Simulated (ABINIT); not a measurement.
# SiTe2 (Fm-3m): phonons by linear response, part 2 of 3

How does SiTe2 (Fm-3m) vibrate, and is this structure a minimum?

ABINIT 10.8.3; DFT LDA, scalar-relativistic, plane waves, HGH norm-conserving pseudopotentials.

So far. Step 5 (Relaxing the cell and atoms): The volume changes by +0.1 % in this run and stands +32.2 % from the first cell. The relaxed cell has a = 6.814 Å (conventional setting).

The structure was built from a prototype and need not be the compound's stable phase.

## (7) Zone-centre response

At q = 0 one unit cell holds all displacements. The response is solved for single atoms along the cell's directions, and symmetry skips those that follow from others. The crystal is treated as a metal, which screens a static field, so no field response is asked.

The input, dfpt_gamma.abi:

```

# common to the responses
getwfk_filepath "gso_WFK"
kptopt 2
nqpt 1
qpt 0.0 0.0 0.0
asr 0
chneut 0

# displacements
rfphon 1
rfatpol 1 3
rfdir 1 1 1
tolvrs 1.0d-10
prtwf 0

# basis, mesh and filling
ecut 20.0
ixc 7
ngkpt 6 6 6
nshiftk 1
shiftk 0.0 0.0 0.0
istwfk *1
occopt 6
tsmear 0.01
nband 14
nstep 100
diemac 1000000.0
prtebands 0
prtgsr 0
useylm 1

# cell and atoms
acell 9.104677979 9.104677979 9.104677979
rprim 
    0.0 0.7071067812 0.7071067812
    0.7071067812 0.0 0.7071067812
    0.7071067812 0.7071067812 0.0
ntypat 2
znucl 14 52
natom 3
typat 1 2 2
xred 
    0.0 0.0 0.0
    0.25 0.25 0.25
    0.75 0.75 0.75
pp_dirpath "./pseudo"
pseudos "Si.hgh, Te.hgh"
```

The run is started by

```console
$ OMP_NUM_THREADS=1 mpirun -n 2 abinit dfpt_gamma.abi > dfpt_gamma.log
```

Numbers of over 12 decimals in the logs are rounded to 6 here.

dfpt_gamma.abo, the main output file:

```text
[banners, grids, parts of the stress and lines that vanish by symmetry left out]
- input  file    -> dfpt_gamma.abi
- output file    -> dfpt_gamma.abo
- root for input  files -> dfpt_gammai
- root for output files -> dfpt_gammao

 Symmetries : space group Fm -3 m (#225); Bravais cF (face-center cubic)
================================================================================
 Values of the parameters that define the memory need of the present run (RF).
     intxc =       0      iscf =       7    lmnmax =      14     lnmax =       6
     mgfft =      40  mpssoang =       3    mqgrid =    3001     natom =       3
  nloc_mem =       1    nspden =       1   nspinor =       1    nsppol =       1
      nsym =      48    n1xccc =       0    ntypat =       2    occopt =       6
   xclevel =       1
-    mband =          14        mffmem =           1         mkmem =          56
-   mkqmem =          56        mk1mem =          56           mpw =        2301
      nfft =       64000          nkpt =         112
- my_mband =          14
================================================================================
================================================================================

--------------------------------------------------------------------------------
------------- Echo of variables that govern the present computation ------------
--------------------------------------------------------------------------------
-
- outvars: echo of selected default values
-   iomode0 =  0 , fftalg0 =312 , wfoptalg0 =  0
-
- outvars: echo of global parameters not present in the input file
-  max_nthreads =    1
-
 -outvars: echo values of preprocessed input variables
 [... echo left out ...]
================================================================================

 chkinp: Checking input parameters for consistency.

[...]
== DATASET  1 ==================================================================
-   mpi_nproc: 2, omp_nthreads: 1 (-1 if OMP is not activated)

--- !DatasetInfo
iteration_state: {dtset: 1, }
dimensions: {natom: 3, nkpt: 112, mband: 14, nsppol: 1, nspinor: 1, nspden: 1, mpw: 2301, }
cutoff_energies: {ecut:  20.0, pawecutdg:  -1.0, }
electrons: {nelect:   1.60000000E+01, charge:   0.00000000E+00, occopt:   6.00000000E+00, tsmear:   1.00000000E-02, }
meta: {optdriver: 1, rfphon: 1, }
...

 mkfilename: getwfk from: gso_WFK

 Exchange-correlation functional for the present dataset will be:
  LDA: Perdew-Wang 92 LSD fit to Ceperley-Alder data - ixc=7
 Citation for XC functional:
  J.P.Perdew and Y.Wang, PRB 45, 13244 (1992)

 Real(R)+Recip(G) space primitive vectors, cartesian coordinates (Bohr,Bohr^-1):
 R(1)=  0.0000000  6.4379795  6.4379795  G(1)= -0.0776641  0.0776641  0.0776641
 R(2)=  6.4379795  0.0000000  6.4379795  G(2)=  0.0776641 -0.0776641  0.0776641
 R(3)=  6.4379795  6.4379795  0.0000000  G(3)=  0.0776641  0.0776641 -0.0776641
 Unit cell volume ucvol=  5.3367735E+02 bohr^3
 Angles (23,13,12)=  6.00000000E+01  6.00000000E+01  6.00000000E+01 degrees
 setup1 : take into account q-point for computing boxcut.

 getcut: wavevector=  0.0000  0.0000  0.0000  ngfft=  40  40  40
         ecut(hartree)=     20.000   => boxcut(ratio)=   2.18230

--- Pseudopotential description ------------------------------------------------
- pspini: atom type   1  psp file is ./pseudo/Si.hgh

- pspini: atom type   2  psp file is ./pseudo/Te.hgh

   1.21863464E+03                                ecore*ucvol(ha*bohr**3)
--------------------------------------------------------------------------------

 ==>  initialize data related to q vector <==

 The list of irreducible perturbations for this q vector is:
    1)    idir= 1    ipert=   1
    2)    idir= 1    ipert=   2

[...]
The perturbation idir=   2  ipert=   1 is
 symmetric of a previously calculated perturbation.
 So, its SCF calculation is not needed.

 The perturbation idir=   3  ipert=   1 is
 symmetric of a previously calculated perturbation.
 So, its SCF calculation is not needed.

 The perturbation idir=   2  ipert=   2 is
 symmetric of a previously calculated perturbation.
 So, its SCF calculation is not needed.

 The perturbation idir=   3  ipert=   2 is
 symmetric of a previously calculated perturbation.
 So, its SCF calculation is not needed.

 The perturbation idir=   1  ipert=   3 is
 symmetric of a previously calculated perturbation.
 So, its SCF calculation is not needed.

 The perturbation idir=   2  ipert=   3 is
 symmetric of a previously calculated perturbation.
 So, its SCF calculation is not needed.

 The perturbation idir=   3  ipert=   3 is
 symmetric of a previously calculated perturbation.
 So, its SCF calculation is not needed.

--------------------------------------------------------------------------------
 Perturbation wavevector (in red.coord.)   0.000000  0.000000  0.000000
 Perturbation : displacement of atom   1   along direction   1
 Found     4 symmetries that leave the perturbation invariant.

[...]
dfpt_looppert : total number of electrons, from k and k+q
  fully or partially occupied states are    1.600000E+01 and    1.600000E+01.
 Initialisation of the first-order wave-functions :
  ireadwf=   0

--- !BeginCycle
iteration_state: {dtset: 1, }
solver: {iscf: 7, nstep: 100, nline: 4, wfoptalg: 0, }
tolerances: {tolvrs: 1.00E-10, }
...

     iter   2DEtotal(Ha)        deltaE(Ha) residm    vres2
-ETOT  1   45.954056510056     -7.607E+01 1.971E+00 1.240E+05
 ETOT  2   1.151438     -4.480E+01 1.718E-01 5.350E+02
 ETOT  3  0.887603     -2.638E-01 2.599E-03 7.732E+01
 ETOT  4  0.870533     -1.707E-02 4.005E-05 9.807E-01
 ETOT  5  0.870359     -1.738E-04 7.691E-07 8.462E-03
[...]
At SCF step   10       vres2   =  7.25E-12 < tolvrs=  1.00E-10 =>converged.
[...]
Mean square residual over all n,k,spin=   34.356E-18; max=  28.966E-17

 Thirteen components of 2nd-order total energy (hartree) are
 1,2,3: 0th-order hamiltonian combined with 1st-order wavefunctions
     kin0=   1.42945901E+02 eigvalue=   2.01371268E+00  local=  -1.35136723E+02
 4,5,6: 1st-order hamiltonian combined with 1st and 0th-order wfs
 loc psp =   8.25314654E+01  Hartree=   2.77995872E+01     xc=  -1.18751665E+01
 note that "loc psp" includes a xc core correction that could be resolved
 7,8,9: eventually, occupation + non-local contributions
    edocc=   9.39327634E+00     enl0=   8.60120612E+01   enl1=  -3.24836764E+02
 1-9 gives the relaxation energy (to be shifted if some occ is /=2.0)
   erelax=  -1.21152649E+02
 10,11,12 Non-relaxation  contributions : frozen-wavefunctions and Ewald
 fr.local=  -6.54150848E+01 fr.nonlo=   1.56207497E+02  Ewald=   3.12305947E+01
 13,14 Frozen wf xc core corrections (1) and (2)
 frxc 1  =   0.00000000E+00  frxc 2 =   0.00000000E+00
 Resulting in :
 2DEtotal=    0.8703576685E+00 Ha. Also 2DEtotal=    0.236836386903E+02 eV
    (2DErelax=   -1.2115264913E+02 Ha. 2DEnonrelax=    1.2202300680E+02 Ha)
    (  non-var. 2DEtotal :    8.7035762100E-01 Ha)

[...]
Perturbation wavevector (in red.coord.)   0.000000  0.000000  0.000000
 Perturbation : displacement of atom   2   along direction   1
 Found     2 symmetries that leave the perturbation invariant.

--------------------------------------------------------------------------------

--------------------------------------------------------------------------------

 dfpt_looppert : total number of electrons, from k and k+q
  fully or partially occupied states are    1.600000E+01 and    1.600000E+01.
 Initialisation of the first-order wave-functions :
  ireadwf=   0

--- !BeginCycle
iteration_state: {dtset: 1, }
solver: {iscf: 7, nstep: 100, nline: 4, wfoptalg: 0, }
tolerances: {tolvrs: 1.00E-10, }
...

     iter   2DEtotal(Ha)        deltaE(Ha) residm    vres2
-ETOT  1   83.015438965392     -2.141E+02 1.373E+00 2.448E+05
[...]
ETOT 10   2.259482     -7.446E-12 2.910E-14 3.463E-10
 ETOT 11   2.259482      6.878E-12 8.636E-16 4.612E-12

 At SCF step   11       vres2   =  4.61E-12 < tolvrs=  1.00E-10 =>converged.
[...]
Mean square residual over all n,k,spin=   12.962E-18; max=  86.355E-17

 Thirteen components of 2nd-order total energy (hartree) are
 1,2,3: 0th-order hamiltonian combined with 1st-order wavefunctions
     kin0=   2.45594533E+02 eigvalue=   7.17673612E+00  local=  -5.47294162E+01
 4,5,6: 1st-order hamiltonian combined with 1st and 0th-order wfs
 loc psp =  -3.49424005E+02  Hartree=   6.11352279E+01     xc=  -2.68168601E+01
 note that "loc psp" includes a xc core correction that could be resolved
 7,8,9: eventually, occupation + non-local contributions
    edocc=   1.80950975E+01     enl0=   4.44022898E+01   enl1=  -2.40291210E+02
 1-9 gives the relaxation energy (to be shifted if some occ is /=2.0)
   erelax=  -2.94857607E+02
 10,11,12 Non-relaxation  contributions : frozen-wavefunctions and Ewald
 fr.local=   1.38479522E+02 fr.nonlo=   1.19599324E+02  Ewald=   3.90382434E+01
 13,14 Frozen wf xc core corrections (1) and (2)
 frxc 1  =   0.00000000E+00  frxc 2 =   0.00000000E+00
 Resulting in :
 2DEtotal=    0.2259482017E+01 Ha. Also 2DEtotal=    0.614836378803E+02 eV
    (2DErelax=   -2.9485760738E+02 Ha. 2DEnonrelax=    2.9711708940E+02 Ha)
    (  non-var. 2DEtotal :    2.2594818865E+00 Ha)

[...]
---- first-order wavefunction calculations are completed ----

 ==> Compute Derivative Database <==

 [... matrices left out ...]
  Phonon wavevector (reduced coordinates) :  0.00000  0.00000  0.00000
 Phonon energies in Hartree :
   1.757050E-06  1.757051E-06  1.757054E-06  4.602114E-04  4.602114E-04
   4.602114E-04  4.771286E-04  4.771286E-04  4.771286E-04
 Phonon frequencies in cm-1    :
-  3.856280E-01  3.856282E-01  3.856287E-01  1.010047E+02  1.010047E+02
-  1.010047E+02  1.047176E+02  1.047176E+02  1.047176E+02

== END DATASET(S) ==============================================================
================================================================================

 -outvars: echo values of variables after computation
            acell      9.1046779790E+00  9.1046779790E+00  9.1046779790E+00 Bohr
           etotal      2.2594820170E+00
            fcart      0.0000000000E+00  0.0000000000E+00  0.0000000000E+00
           strten      0.0000000000E+00  0.0000000000E+00  0.0000000000E+00
================================================================================
```

Wall time 59 s (2 MPI ranks of AMD EPYC 7B13 (Zen 3), shared host); 2 min of CPU time.

Read from the output:

```
largest acoustic frequency at the zone centre before the sum rule : 0.39 cm⁻¹
highest optical zone-centre mode (no LO-TO term)                  : 104.7 cm⁻¹
lowest optical zone-centre mode                                   : 101 cm⁻¹
```

The acoustic modes at Γ come out as far as 0.4 cm⁻¹ from zero, where they should vanish, a small numerical error.

## (8) Phonons on a q mesh

Linear response treats each wavevector in the unit cell, with no supercell; the 2×2×2 mesh fixes the range of the force constants to be had.

The input, dfpt_q.abi:

```
ndtset 2

# wavevectors
qpt1 0.5 0.0 0.0
qpt2 0.5 0.5 0.0

# displacements
getwfk_filepath "gso_WFK"
getwfq_filepath "gso_WFK"
kptopt 3
nqpt 1
rfphon 1
rfatpol 1 3
rfdir 1 1 1
tolvrs 1.0d-10
prtwf 0

# basis, mesh and filling
ecut 20.0
ixc 7
ngkpt 6 6 6
nshiftk 1
shiftk 0.0 0.0 0.0
istwfk *1
occopt 6
tsmear 0.01
nband 14
nstep 100
diemac 1000000.0
prtebands 0
prtgsr 0
useylm 1

# cell and atoms
acell 9.104677979 9.104677979 9.104677979
rprim 
    0.0 0.7071067812 0.7071067812
    0.7071067812 0.0 0.7071067812
    0.7071067812 0.7071067812 0.0
ntypat 2
znucl 14 52
natom 3
typat 1 2 2
xred 
    0.0 0.0 0.0
    0.25 0.25 0.25
    0.75 0.75 0.75
pp_dirpath "./pseudo"
pseudos "Si.hgh, Te.hgh"
```

The run is started by

```console
$ OMP_NUM_THREADS=1 mpirun -n 2 abinit dfpt_q.abi > dfpt_q.log
```

dfpt_q.abo, the main output file:

```text
[banners, grids, parts of the stress and lines that vanish by symmetry left out]
- input  file    -> dfpt_q.abi
- output file    -> dfpt_q.abo
- root for input  files -> dfpt_qi
[...]
DATASET    1 : space group Fm -3 m (#225); Bravais cF (face-center cubic)
[...]
nfft =       64000          nkpt =         216
[...]
DATASET    2 : space group Fm -3 m (#225); Bravais cF (face-center cubic)
[...]
nfft =       64000          nkpt =         216
[...]
== DATASET  1 ==================================================================
[...]
cutoff_energies: {ecut:  20.0, pawecutdg:  -1.0, }
[...]
Exchange-correlation functional for the present dataset will be:
  LDA: Perdew-Wang 92 LSD fit to Ceperley-Alder data - ixc=7
[...]
Perturbation : displacement of atom   1   along direction   1
[...]
-ETOT  1   1034.7442634677      8.933E+02 3.086E+00 9.024E+06
 ETOT  2   147.81415733053     -8.869E+02 1.392E+00 9.571E+05
 ETOT  3   7.299070     -1.405E+02 1.076E-01 5.927E+04
 ETOT  4   1.182794     -6.116E+00 1.439E-02 2.674E+03
 ETOT  5  0.929314     -2.535E-01 3.124E-03 1.204E+01
[...]
At SCF step   13       vres2   =  2.21E-11 < tolvrs=  1.00E-10 =>converged.
[...]
Perturbation : displacement of atom   1   along direction   2
[...]
-ETOT  1   58.591786660932     -6.486E+01 1.907E+00 1.765E+05
[...]
At SCF step   10       vres2   =  2.15E-11 < tolvrs=  1.00E-10 =>converged.
[...]
Perturbation : displacement of atom   2   along direction   1
[...]
-ETOT  1   2338.9382422318      1.998E+03 2.908E+00 2.117E+07
[...]
At SCF step   14       vres2   =  6.34E-11 < tolvrs=  1.00E-10 =>converged.
[...]
Perturbation : displacement of atom   2   along direction   2
[...]
-ETOT  1   101.31819414487     -1.990E+02 1.518E+00 3.223E+05
[...]
At SCF step   12       vres2   =  3.56E-11 < tolvrs=  1.00E-10 =>converged.
[...]
Phonon wavevector (reduced coordinates) :  0.50000  0.00000  0.00000
 Phonon energies in Hartree :
[...]
Phonon frequencies in cm-1    :
- -4.719473E+01  8.585078E+00  8.585078E+00  5.057977E+01  7.540647E+01
-  7.540647E+01  1.039267E+02  1.039267E+02  1.165107E+02
[...]
== DATASET  2 ==================================================================
[...]
cutoff_energies: {ecut:  20.0, pawecutdg:  -1.0, }
[...]
Exchange-correlation functional for the present dataset will be:
  LDA: Perdew-Wang 92 LSD fit to Ceperley-Alder data - ixc=7
[...]
Perturbation : displacement of atom   1   along direction   1
[...]
-ETOT  1   597.41684675538      4.623E+02 2.365E+00 3.961E+06
[...]
At SCF step   12       vres2   =  3.47E-11 < tolvrs=  1.00E-10 =>converged.
[...]
Perturbation : displacement of atom   2   along direction   1
[...]
-ETOT  1   798.96023298411      4.724E+02 1.802E+00 5.342E+06
[...]
ETOT 12   1.411003     -1.324E-11 2.172E-14 2.373E-10
 ETOT 13   1.411003      5.173E-12 2.148E-15 9.391E-11
 At SCF step   13       vres2   =  9.39E-11 < tolvrs=  1.00E-10 =>converged.
[...]
Phonon wavevector (reduced coordinates) :  0.50000  0.50000  0.00000
 Phonon energies in Hartree :
[...]
Phonon frequencies in cm-1    :
- -7.860479E+01 -1.842109E+01 -1.842109E+01  3.942222E+01  3.942222E+01
-  9.979288E+01  1.096073E+02  1.096073E+02  1.146568E+02
[...]
strten1     0.0000000000E+00  0.0000000000E+00  0.0000000000E+00
           strten2     0.0000000000E+00  0.0000000000E+00  0.0000000000E+00
================================================================================
```

Elapsed: 10 min, on 2 MPI ranks; 20 min of CPU time.

This step gave:

* lowest mode on the q mesh (acoustic ones at the zone centre apart): -78.6 cm⁻¹

Frequencies (cm⁻¹) before the sum rule at the irreducible wavevectors but Γ, which is solved apart; negative means imaginary. Frequencies by wavevector:

| q (fractions) | star | mode 1 | mode 2 | mode 3 | mode 4 | mode 5 | mode 6 | mode 7 | mode 8 | mode 9 |
| --- | --- | --- | --- | --- | --- | --- | --- | --- | --- | --- |
| 0.5 0 0 | 4 | -47.19 | 8.59 | 8.59 | 50.58 | 75.41 | 75.41 | 103.9 | 103.9 | 116.5 |
| 0.5 0.5 0 | 3 | -78.6 | -18.42 | -18.42 | 39.42 | 39.42 | 99.79 | 109.6 | 109.6 | 114.7 |

(Continued in part 3 of 3.)

[Host names and launcher messages were left out of these logs when they were recorded.]

[Logs are printed without paths, hosts, clocks, repeated set-up lines and the standing remarks that a program may print on its own settings, such as how far it seeks lower states.]

[Hosts, paths, dates, database ids (printed as entryN), source tags and the programs' standing remarks are cut or masked in the printed files.]
